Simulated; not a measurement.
# The 2H-WSTe bilayer (2H stacking) under a gate, part 3 of 3

Wanted: Fermi level and gate voltage of the 2H-WSTe bilayer (2H stacking) as it is charged.

Plane-wave DFT, PBE-D3(BJ), built-in PAW (the session's first sound run).

So far. Step 7 (Gated layer, added electrons 10×10¹³ per cm²): Against the uncharged case this takes +8.12 V.

**8. Gated layer, added electrons -1×10¹³ per cm²**

Input file input.yaml:

```yaml
crystal:
  lattice:
    - [3.3250441343, 0.0, 0.0]
    - [-1.6625220671, 2.879572689, 0.0]
    - [0.0, 0.0, 50.4816557189]
  atoms:
    - { symbol: Te, position: [0.3333333333, 0.6666666667, 0.4021262716] }
    - { symbol: W, position: [0.0, 0.0, 0.4401568998] }
    - { symbol: S, position: [0.3333333333, 0.6666666667, 0.4696300471] }
    - { symbol: Te, position: [0.0, 0.0, 0.5303451407] }
    - { symbol: W, position: [0.3333333333, 0.6666666667, 0.568416366] }
    - { symbol: S, position: [0.0, 0.0, 0.5978737284] }
  periodic: [true, true, false]
  symmetry: { detect: true }
total_charge: 0.009575
kpoints:
  mp_grid: { grid: [48, 48, 1] }
  band_path:
    path: [[0, 0, 0], [0.5, 0, 0], [0.33333333, 0.33333333, 0], [0, 0, 0]]
    npoints: 16
hamiltonian:
  xc: pbe
  dispersion: d3bj
scf:
  occupations: { method: fermi_dirac, width: 0.02585 }
  convergence: { dr2_threshold: 1.0e-10 }
output:
  forces: true
  eigenvalues: true
  write_potential: true
  write_density: true
  volumetric_format: npy
external_charges:
  - { charge: 0, barrier: 10, axis: 3, height: 33.682, sigma: 0.25 }
  - { charge: -0.009575, axis: 3, height: 35.182, sigma: 0.5 }
```

Command:

```bash
$ dft run input.yaml --threads 4 --pin off --max-ram 16384MiB --backend cpu --events-out ev --progress --plain --runs-dir out
```

Numbers of over 12 decimals in the logs are rounded to 6 here.

The program printed:

```text
[...]
Crystal: 6 atoms, lattice volume = 483.347 Å³
Basis set: ecut = 420 eV, 9553 PW (Γ), exchange–correlation on 48×48×720 points (8 copies of the dense FFT grid, shifted against one another)
Bands: 44, of which v1, the nominal top of the filled ones, is band 36 counted from 1 (35 counted from 0)
Symmetry: 6 space group operations
[...]
k-points: 217 of 2304 (time reversal used)
[...]
--- Band table (eV; the first three rows and the last of 217) ---
  k-point 0: bands = [... 32 lower, -5.6316, -5.6316, -5.5283, -4.7368, -3.2545, -3.2545, -2.3589, -2.1503, ... 4 higher]
  k-point 1: bands = [... 32 lower, -5.6621, -5.6388, -5.5173, -4.7408, -3.2589, -3.2485, -2.3665, -2.1791, ... 4 higher]
  k-point 2: bands = [... 32 lower, -5.7310, -5.6594, -5.5081, -4.7527, -3.2700, -3.2318, -2.4278, -2.2187, ... 4 higher]
  k-point 216: bands = [... 32 lower, -8.0107, -6.9963, -6.2366, -5.0933, -4.5438, -3.6003, -3.3732, -2.6229, ... 4 higher]
[key lines of the parts left out:]
SCF converged after 22 iterations
Free energy (F): -36538.299889 eV
Fermi energy:    -4.731035 eV
```

Elapsed: 6.5 min, on 4 threads of Arm Neoverse V1, shared host; peak memory 3 GiB.

Against the uncharged case this takes -0.74 V.

**9. Gated layer, added electrons -3×10¹³ per cm²**

Edit input.yaml of step 8 so:

```diff
@@ -14,3 +14,3 @@
   symmetry: { detect: true }
-total_charge: 0.009575
+total_charge: 0.028724
 kpoints:
@@ -34,2 +34,2 @@
   - { charge: 0, barrier: 10, axis: 3, height: 33.682, sigma: 0.25 }
-  - { charge: -0.009575, axis: 3, height: 35.182, sigma: 0.5 }
+  - { charge: -0.028724, axis: 3, height: 35.182, sigma: 0.5 }
```

The program printed:

```text
[...]
Crystal: 6 atoms, lattice volume = 483.347 Å³
Basis set: ecut = 420 eV, 9553 PW (Γ), exchange–correlation on 48×48×720 points (8 copies of the dense FFT grid, shifted against one another)
Bands: 44, of which v1, the nominal top of the filled ones, is band 36 counted from 1 (35 counted from 0)
Symmetry: 6 space group operations
[...]
k-points: 217 of 2304 (time reversal used)
[...]
--- Band table (eV; the first three rows and the last of 217) ---
  k-point 0: bands = [... 32 lower, -6.3516, -6.3516, -6.2451, -5.4262, -3.9790, -3.9790, -3.0837, -2.8750, ... 4 higher]
  k-point 1: bands = [... 32 lower, -6.3816, -6.3588, -6.2349, -5.4302, -3.9833, -3.9730, -3.0913, -2.9038, ... 4 higher]
  k-point 2: bands = [... 32 lower, -6.4501, -6.3795, -6.2267, -5.4423, -3.9945, -3.9562, -3.1526, -2.9434, ... 4 higher]
  k-point 216: bands = [... 32 lower, -8.7267, -7.7004, -6.9613, -5.8117, -5.2684, -4.3240, -4.0946, -3.3472, ... 4 higher]
[key lines of the parts left out:]
SCF converged after 23 iterations
Free energy (F): -36538.165896 eV
Fermi energy:    -5.460610 eV
```

Run time: 6.5 min. Hardware: 4 threads; peak memory 3 GiB; 26 min of CPU time.

Against the uncharged case this takes -2.20 V.

**10. Gated layer, added electrons -6×10¹³ per cm²**

Edit input.yaml of step 9 so:

```diff
@@ -14,3 +14,3 @@
   symmetry: { detect: true }
-total_charge: 0.028724
+total_charge: 0.057448
 kpoints:
@@ -29,2 +29,3 @@
   eigenvalues: true
+  dos: { projected: true, e_range: [-3, 3], de: 0.01 }
   write_potential: true
@@ -32,4 +33,5 @@
   volumetric_format: npy
+  elf: true
 external_charges:
   - { charge: 0, barrier: 10, axis: 3, height: 33.682, sigma: 0.25 }
-  - { charge: -0.028724, axis: 3, height: 35.182, sigma: 0.5 }
+  - { charge: -0.057448, axis: 3, height: 35.182, sigma: 0.5 }
```

The program printed:

```text
[...]
Crystal: 6 atoms, lattice volume = 483.347 Å³
Basis set: ecut = 420 eV, 9553 PW (Γ), exchange–correlation on 48×48×720 points (8 copies of the dense FFT grid, shifted against one another)
Bands: 44, of which v1, the nominal top of the filled ones, is band 36 counted from 1 (35 counted from 0)
Symmetry: 6 space group operations
[...]
k-points: 217 of 2304 (time reversal used)
[...]
--- Band table (eV; the first three rows and the last of 217) ---
  k-point 0: bands = [... 32 lower, -7.4456, -7.4456, -7.3293, -6.4749, -5.0715, -5.0715, -4.1762, -3.9676, ... 4 higher]
  k-point 1: bands = [... 32 lower, -7.4743, -7.4528, -7.3207, -6.4790, -5.0758, -5.0655, -4.1838, -3.9963, ... 4 higher]
  k-point 2: bands = [... 32 lower, -7.5417, -7.4736, -7.3143, -6.4914, -5.0870, -5.0488, -4.2451, -4.0359, ... 4 higher]
  k-point 216: bands = [... 32 lower, -9.8103, -8.7697, -8.0538, -6.9031, -6.3610, -5.4158, -5.1906, -4.4395, ... 4 higher]
[key lines of the parts left out:]
SCF converged after 26 iterations
Free energy (F): -36537.916316 eV
Fermi energy:    -6.556619 eV
```

It took 7.8 min on 4 threads; peak memory 3 GiB.

Against the uncharged case this takes -4.39 V.

**11. Gated layer, added electrons -10×10¹³ per cm²**

Edit input.yaml of step 10 so:

```diff
@@ -14,3 +14,3 @@
   symmetry: { detect: true }
-total_charge: 0.057448
+total_charge: 0.095747
 kpoints:
@@ -36,2 +36,2 @@
   - { charge: 0, barrier: 10, axis: 3, height: 33.682, sigma: 0.25 }
-  - { charge: -0.057448, axis: 3, height: 35.182, sigma: 0.5 }
+  - { charge: -0.095747, axis: 3, height: 35.182, sigma: 0.5 }
```

The program printed:

```text
[...]
Crystal: 6 atoms, lattice volume = 483.347 Å³
Basis set: ecut = 420 eV, 9553 PW (Γ), exchange–correlation on 48×48×720 points (8 copies of the dense FFT grid, shifted against one another)
Bands: 44, of which v1, the nominal top of the filled ones, is band 36 counted from 1 (35 counted from 0)
Symmetry: 6 space group operations
[...]
k-points: 217 of 2304 (time reversal used)
[...]
--- Band table (eV; the first three rows and the last of 217) ---
  k-point 0: bands = [... 32 lower, -8.9219, -8.9219, -8.7921, -7.8914, -6.5434, -6.5434, -5.6485, -5.4397, ... 4 higher]
  k-point 1: bands = [... 32 lower, -8.9490, -8.9291, -8.7853, -7.8957, -6.5478, -6.5374, -5.6560, -5.4684, ... 4 higher]
  k-point 2: bands = [... 32 lower, -9.0148, -8.9500, -8.7813, -7.9088, -6.5590, -6.5207, -5.7172, -5.5081, ... 4 higher]
  k-point 216: bands = [... 32 lower, -11.2713, -10.2119, -9.5258, -8.3763, -7.8330, -6.8872, -6.6694, -5.9114, ... 4 higher]
[key lines of the parts left out:]
SCF converged after 27 iterations
Free energy (F): -36537.491958 eV
Fermi energy:    -8.039398 eV
```

Wall time 8 min (4 threads); peak memory 3 GiB.

The density of states has structure finer than the step of the table below, so its rows give means over 0.1 eV, whole bins alone (the curve runs from -3 to 1.99 eV). Peaks (eV: height): -2.80: 7.54, -2.16: 9.05, -1.69: 16.4, -0.56: 9.50, 1.02: 12.4, 1.26: 8.59, 1.51: 7.75.

Density of states against energy, zero at the Fermi level; means over each step:

| energy (eV) | density of states (states/eV a cell) |
| --- | --- |
| -2.9 | 4.09 |
| -2.8 | 5.25 |
| -2.7 | 2.76 |
| -2.6 | 4.05 |
| -2.5 | 3.08 |
| -2.4 | 2.65 |
| -2.3 | 2.62 |
| -2.2 | 5.10 |
| -2.1 | 7.15 |
| -2.0 | 3.98 |
| -1.9 | 5.41 |
| -1.8 | 5.02 |
| -1.7 | 8.01 |
| -1.6 | 5.28 |
| -1.5 | 2.54 |
| -1.4 | 1.90 |
| -1.3 | 2.04 |
| -1.2 | 2.73 |
| -1.1 | 2.65 |
| -1.0 | 1.66 |
| -0.9 | 1.14 |
| -0.8 | 1.32 |
| -0.7 | 1.79 |
| -0.6 | 5.20 |
| -0.5 | 5.13 |
| -0.4 | 3.78 |
| -0.3 | 0.839 |
| -0.2 | 0.612 |
| -0.1 | 0.582 |
| 0.0 | 0.601 |
| 0.1 | 1.51 |
| 0.2 | 2.09 |
| 0.3 | 3.31 |
| 0.4 | 3.99 |
| 0.5 | 2.48 |
| 0.6 | 1.86 |
| 0.7 | 1.53 |
| 0.8 | 1.35 |
| 0.9 | 0.752 |
| 1.0 | 4.36 |
| 1.1 | 4.80 |
| 1.2 | 5.68 |
| 1.3 | 5.99 |
| 1.4 | 4.87 |
| 1.5 | 7.00 |
| 1.6 | 4.21 |
| 1.7 | 1.57 |
| 1.8 | 1.20 |
| 1.9 | 2.81 |

Against the uncharged case this takes -7.34 V.

**12. The series together**

This step: plane-wave DFT, PBE-D3(BJ), built-in PAW; charging by gates.

The potential behind each gate is read from every run and counted from the uncharged case.

Voltage on the gate against the layer's Fermi level, from the uncharged case. The gate voltage by added electrons:

| added electrons (10¹³ per cm²) | gate voltage (V) |
| --- | --- |
| -10.00 | -7.34 |
| -6.00 | -4.39 |
| -3.00 | -2.20 |
| -1.00 | -0.743 |
| 0.00 | 0 |
| 1.00 | 0.832 |
| 3.00 | 2.55 |
| 6.00 | 5.05 |
| 10.00 | 8.12 |

Charge step over voltage step between neighbouring densities. Table of total capacitance by added electrons:

| added electrons (10¹³ per cm²) | total capacitance (µF/cm²) |
| --- | --- |
| -8.00 | 2.17 |
| -4.50 | 2.20 |
| -2.00 | 2.20 |
| -0.50 | 2.16 |
| 0.50 | 1.93 |
| 2.00 | 1.86 |
| 4.50 | 1.93 |
| 8.00 | 2.09 |

Work function of the face away from the gate. The work function of the far face by added electrons:

| added electrons (1e13 /cm²) | work function of the far face (eV) |
| --- | --- |
| -10.00 | 3.11 |
| -6.00 | 3.10 |
| -3.00 | 3.10 |
| -1.00 | 3.09 |
| 0.00 | 3.08 |
| 1.00 | 3.06 |
| 3.00 | 3.06 |
| 6.00 | 3.08 |
| 10.00 | 3.12 |

By hand: 10¹³ electrons per cm² are 0.001 e/Å², which by Gauss's law end a field of 0.181 V/Å. At 10×10¹³ holes per cm² the field towards a gate is 1.810 V/Å, which over the 5 Å from the outer atoms would drop 9.05 V; the run needs 7.34 V.

**13. A changed input: basis.ecutrho_ratio = 9**

This step: plane-wave DFT, PBE-D3(BJ), built-in PAW.

A run with a changed input: it repeats the earlier run at 1 × 10¹³ added electrons per cm² with basis.ecutrho_ratio to 9.

Edit input.yaml of step 11 so:

```diff
@@ -14,3 +14,3 @@
   symmetry: { detect: true }
-total_charge: 0.095747
+total_charge: -0.009575
 kpoints:
@@ -29,3 +29,2 @@
   eigenvalues: true
-  dos: { projected: true, e_range: [-3, 3], de: 0.01 }
   write_potential: true
@@ -33,5 +32,6 @@
   volumetric_format: npy
-  elf: true
 external_charges:
   - { charge: 0, barrier: 10, axis: 3, height: 33.682, sigma: 0.25 }
-  - { charge: -0.095747, axis: 3, height: 35.182, sigma: 0.5 }
+  - { charge: 0.009575, axis: 3, height: 35.182, sigma: 0.5 }
+basis:
+  ecutrho_ratio: 9
```

The program printed:

```text
[...]
Crystal: 6 atoms, lattice volume = 483.347 Å³
Basis set: ecut = 420 eV, 9553 PW (Γ), exchange–correlation on 72×72×1024 points (8 copies of the dense FFT grid, shifted against one another)
Bands: 44, of which v1, the nominal top of the filled ones, is band 36 counted from 1 (35 counted from 0)
Symmetry: 6 space group operations
[...]
k-points: 217 of 2304 (time reversal used)
[...]
SCF iter   1: F=—  HF=-36539.361657 eV  |F-HF|=—  |Δ(HF+E_count)|=         —  Δρ=1.86e-2  dr2=7.14e0  ethr=3.10e-3  ⟨swp⟩=21.8  Hψ=77331  notcnv=0
[...]
SCF iter  26: F=-36538.407369 eV  HF=-36538.407369 eV  |F-HF|=1.53e-10  |Δ(HF+E_count)|=  1.46e-11  Δρ=8.16e-9  dr2=2.40e-12  ethr=1.00e-12  ⟨swp⟩=12.6  Hψ=62027  notcnv=0
SCF 1 converged in 26 iterations: F = -36538.407369 eV  dr2 = 2.40e-12
[...]
SCF converged after 26 iterations
[...]
Free energy (F): -36538.407369 eV
[...]
Internal energy: -36538.406484 eV  (E = F + TS)
E sigma→0 (E₀):  -36538.406926 eV
Entropy (-TS):   -0.000884 eV (-0.147 meV/atom)
Fermi energy:    -3.928785 eV
[...]
--- Forces (eV/Å), atoms and charges each counted from 1 ---
  atom   1  Te     0.00000000    -0.00000000    -0.00100027
  atom   2  W     -0.00000000     0.00000000    -0.00188015
  atom   3  S      0.00000000     0.00000000     0.00131102
  atom   4  Te    -0.00000000     0.00000000     0.00401060
  atom   5  W      0.00000000    -0.00000000    -0.02904990
  atom   6  S     -0.00000000     0.00000000     0.02254640
  external charge   1     0.00000000     0.00000000     0.00492899
  external charge   2     0.00000000     0.00000000    -0.00086607
  max |Σ_I F_I| component, the external charges' with the atoms': 6.11e-7 eV/Å
--- Band table (eV; the first three rows and the last of 217) ---
  k-point 0: bands = [... 32 lower, -4.9583, -4.9583, -4.7965, -4.0940, -2.4937, -2.4937, -1.5882, -1.3826, ... 4 higher]
  k-point 1: bands = [... 32 lower, -4.9837, -4.9654, -4.7899, -4.0982, -2.4981, -2.4876, -1.5960, -1.4109, ... 4 higher]
  k-point 2: bands = [... 32 lower, -5.0473, -4.9860, -4.7840, -4.1107, -2.5095, -2.4709, -1.6587, -1.4492, ... 4 higher]
  k-point 216: bands = [... 32 lower, -7.2943, -6.3333, -5.4706, -4.4180, -3.7782, -2.8444, -2.6990, -1.8611, ... 4 higher]
```

Wall time 7.3 min (4 threads); peak memory 3.4 GiB; 29 min of CPU time.

This step gave:

```yaml
energy_at_zero_smearing: -36538.4069 eV
potential_beyond_the_upper_barrier_and_gate_less_the_barrier_from_the_fermi_level: 4.796 eV
```

The electronic bands at the labelled points (eV, zero at the Fermi level):

| point | band 33 | band 34 | band 35 | band 36 | band 37 | band 38 | band 39 | band 40 |
| --- | --- | --- | --- | --- | --- | --- | --- | --- |
| Γ | -1.03 | -1.03 | -0.87 | -0.17 | 1.44 | 1.44 | 2.34 | 2.55 |
| halfway | -2.26 | -1.90 | -1.26 | -0.94 | 0.33 | 1.13 | 1.39 | 2.01 |
| M | -2.24 | -1.94 | -1.15 | -0.84 | 0.84 | 1.03 | 1.93 | 2.10 |
| halfway | -2.84 | -2.38 | -1.66 | -0.59 | 0.58 | 1.33 | 1.59 | 1.94 |
| K | -3.37 | -2.40 | -1.54 | -0.49 | 0.15 | 1.08 | 1.23 | 2.07 |
| halfway | -2.14 | -1.86 | -1.76 | -0.68 | 0.09 | 0.96 | 1.09 | 1.76 |
| Γ | -1.03 | -1.03 | -0.87 | -0.17 | 1.44 | 1.44 | 2.34 | 2.55 |

| quantity | this run | earlier run | difference |
| --- | --- | --- | --- |
| potential beyond the upper barrier and gate, less the barrier, from the Fermi level (eV) | 4.796 | 4.796 | 1.7e-4 |

Nothing in the table moves by 0.01 in its unit. The run took 26 SCF cycles against 25.

On this path the gap is indirect, 0.20 eV, with the valence top at Γ and the conduction bottom between K and Γ. The least direct gap is 0.64 eV.

**14. A changed input**

This step: plane-wave DFT, PBE-D3(BJ), built-in PAW, but for the change named below.

Another changed input: it repeats the earlier run at 1 × 10¹³ added electrons per cm² with scf.algorithm to density_mixing and hamiltonian.xc from pbe to revpbe.

Edit input.yaml of step 13 so:

```diff
@@ -21,3 +21,3 @@
 hamiltonian:
-  xc: pbe
+  xc: revpbe
   dispersion: d3bj
@@ -26,2 +26,3 @@
   convergence: { dr2_threshold: 1.0e-10 }
+  algorithm: density_mixing
 output:
@@ -35,3 +36 @@
   - { charge: 0.009575, axis: 3, height: 35.182, sigma: 0.5 }
-basis:
-  ecutrho_ratio: 9
```

The program printed:

```text
[...]
Crystal: 6 atoms, lattice volume = 483.347 Å³
Basis set: ecut = 420 eV, 9553 PW (Γ), exchange–correlation on 48×48×720 points (8 copies of the dense FFT grid, shifted against one another)
Bands: 44, of which v1, the nominal top of the filled ones, is band 36 counted from 1 (35 counted from 0)
Symmetry: 6 space group operations
[...]
k-points: 217 of 2304 (time reversal used)
[...]
SCF iter   1: F=—  HF=-36577.245614 eV  |F-HF|=—  |Δ(HF+E_count)|=         —  Δρ=1.87e-2  dr2=7.19e0  ethr=3.10e-3  ⟨swp⟩=21.2  Hψ=75224  notcnv=0
[...]
SCF iter  25: F=-36576.327197 eV  HF=-36576.327197 eV  |F-HF|=1.46e-10  |Δ(HF+E_count)|=  1.53e-10  Δρ=3.13e-8  dr2=3.09e-11  ethr=1.00e-12  ⟨swp⟩=12.1  Hψ=72544  notcnv=0
SCF 1 converged in 25 iterations: F = -36576.327197 eV  dr2 = 3.09e-11
[...]
SCF converged after 25 iterations
[...]
Free energy (F): -36576.327197 eV
[...]
Internal energy: -36576.326308 eV  (E = F + TS)
E sigma→0 (E₀):  -36576.326753 eV
Entropy (-TS):   -0.000888 eV (-0.148 meV/atom)
Fermi energy:    -3.825522 eV
[...]
--- Forces (eV/Å), atoms and charges each counted from 1 ---
  atom   1  Te     0.00000000    -0.00000000     0.02019399
  atom   2  W     -0.00000000     0.00000000     0.06353741
  atom   3  S      0.00000000     0.00000000     0.06143473
  atom   4  Te    -0.00000000     0.00000000    -0.08329922
  atom   5  W      0.00000000    -0.00000000    -0.09980840
  atom   6  S     -0.00000000     0.00000000     0.03379718
  external charge   1     0.00000000     0.00000000     0.00501153
  external charge   2     0.00000000     0.00000000    -0.00086606
  max |Σ_I F_I| component, the external charges' with the atoms': 1.15e-6 eV/Å
--- Band table (eV; the first three rows and the last of 217) ---
  k-point 0: bands = [... 32 lower, -4.8494, -4.8494, -4.7053, -3.9845, -2.4054, -2.4054, -1.5681, -1.2861, ... 4 higher]
  k-point 1: bands = [... 32 lower, -4.8758, -4.8565, -4.6981, -3.9887, -2.4093, -2.3994, -1.5690, -1.3221, ... 4 higher]
  k-point 2: bands = [... 32 lower, -4.9406, -4.8771, -4.6920, -4.0013, -2.4194, -2.3827, -1.5975, -1.3960, ... 4 higher]
  k-point 216: bands = [... 32 lower, -7.2083, -6.2376, -5.3748, -4.3046, -3.6794, -2.7382, -2.5832, -1.7637, ... 4 higher]
```

Wall time 7.4 min (4 threads); peak memory 3 GiB.

Numbers from this step:

```
energy at zero smearing                                                             : -36576.3268 eV
potential beyond the upper barrier and gate, less the barrier, from the Fermi level : 4.705 eV
```

Electronic bands along the path, in eV, zero at the Fermi level:

| point | band 33 | band 34 | band 35 | band 36 | band 37 | band 38 | band 39 | band 40 |
| --- | --- | --- | --- | --- | --- | --- | --- | --- |
| Γ | -1.02 | -1.02 | -0.88 | -0.16 | 1.42 | 1.42 | 2.26 | 2.54 |
| halfway | -2.26 | -1.91 | -1.25 | -0.94 | 0.33 | 1.12 | 1.40 | 2.02 |
| M | -2.25 | -1.96 | -1.15 | -0.84 | 0.84 | 1.02 | 1.94 | 2.11 |
| halfway | -2.85 | -2.38 | -1.67 | -0.58 | 0.57 | 1.32 | 1.60 | 1.94 |
| K | -3.38 | -2.41 | -1.55 | -0.48 | 0.15 | 1.09 | 1.24 | 2.06 |
| halfway | -2.14 | -1.86 | -1.77 | -0.67 | 0.09 | 0.96 | 1.10 | 1.77 |
| Γ | -1.02 | -1.02 | -0.88 | -0.16 | 1.42 | 1.42 | 2.26 | 2.54 |

Force by atom:

| atom | x (eV/Å) | y (eV/Å) | z (eV/Å) | size |
| --- | --- | --- | --- | --- |
| Te1 | 0.0000 | 0.0000 | 0.0202 | 0.0202 |
| W2 | 0.0000 | 0.0000 | 0.0635 | 0.0635 |
| S3 | 0.0000 | 0.0000 | 0.0614 | 0.0614 |
| Te4 | 0.0000 | 0.0000 | -0.0833 | 0.0833 |
| W5 | 0.0000 | 0.0000 | -0.0998 | 0.0998 |
| S6 | 0.0000 | 0.0000 | 0.0338 | 0.0338 |

| quantity | this run | earlier run | difference |
| --- | --- | --- | --- |
| potential beyond the upper barrier and gate, less the barrier, from the Fermi level (eV) | 4.705 | 4.796 | -0.091 |

It moves by -0.0912 eV.

The path shows an indirect gap of 0.19 eV (valence top at Γ, conduction bottom between K and Γ). The least direct gap is 0.63 eV.

**15. Results**

```yaml
gap_with_uncharged_gates: 0.110 eV
gate_voltage_at_10x1e13_holes_per_cm2: -7.34 V
gate_voltage_at_10x1e13_electrons_per_cm2: +8.12 V
total_capacitance_near_8x1e13_holes_per_cm2: 2.17 µF/cm²
```

In words: Putting 10×10¹³ holes per cm² on the layer takes -7.34 V on the gate; how far the Fermi level moves against the bands is taken for single layers without spin and with an even electron count alone. Plates 5 Å apart would give 1.77 µF/cm² in vacuum; the computed total runs from 1.9 to 2.20 µF/cm². A value over that of the plates means that the screening charge has its centre outside the outer atoms; a low density of states works the other way. The smearing of 0.02585 eV is not small against the gap, so carriers at low density are thermal. Few carriers sample few k-points, so the slopes at the lowest densities depend on the mesh and on the temperature. The gates are charged sheets behind model barriers, not atoms. Spin-orbit coupling is left out, which matters for the bands of elements this heavy.

[Logs are printed without paths, hosts, clocks, repeated set-up lines and the standing remarks that a program may print on its own settings, such as how far it seeks lower states.]

[Hosts, paths, dates, database ids (printed as entryN), source tags and the programs' standing remarks are cut or masked in the printed files.]

[Maps of the electrostatic potential energy from the program leave out the sawtooth potential of an applied field or a dipole correction, so their vacuum need not be flat; planar profiles and work functions include it.]

[The density of states shown here was stored with 400 of the rows of the run's finer table, so its peaks can read low, often by over a quarter, or be missed, and its means over a window can be off by a tenth or more.]
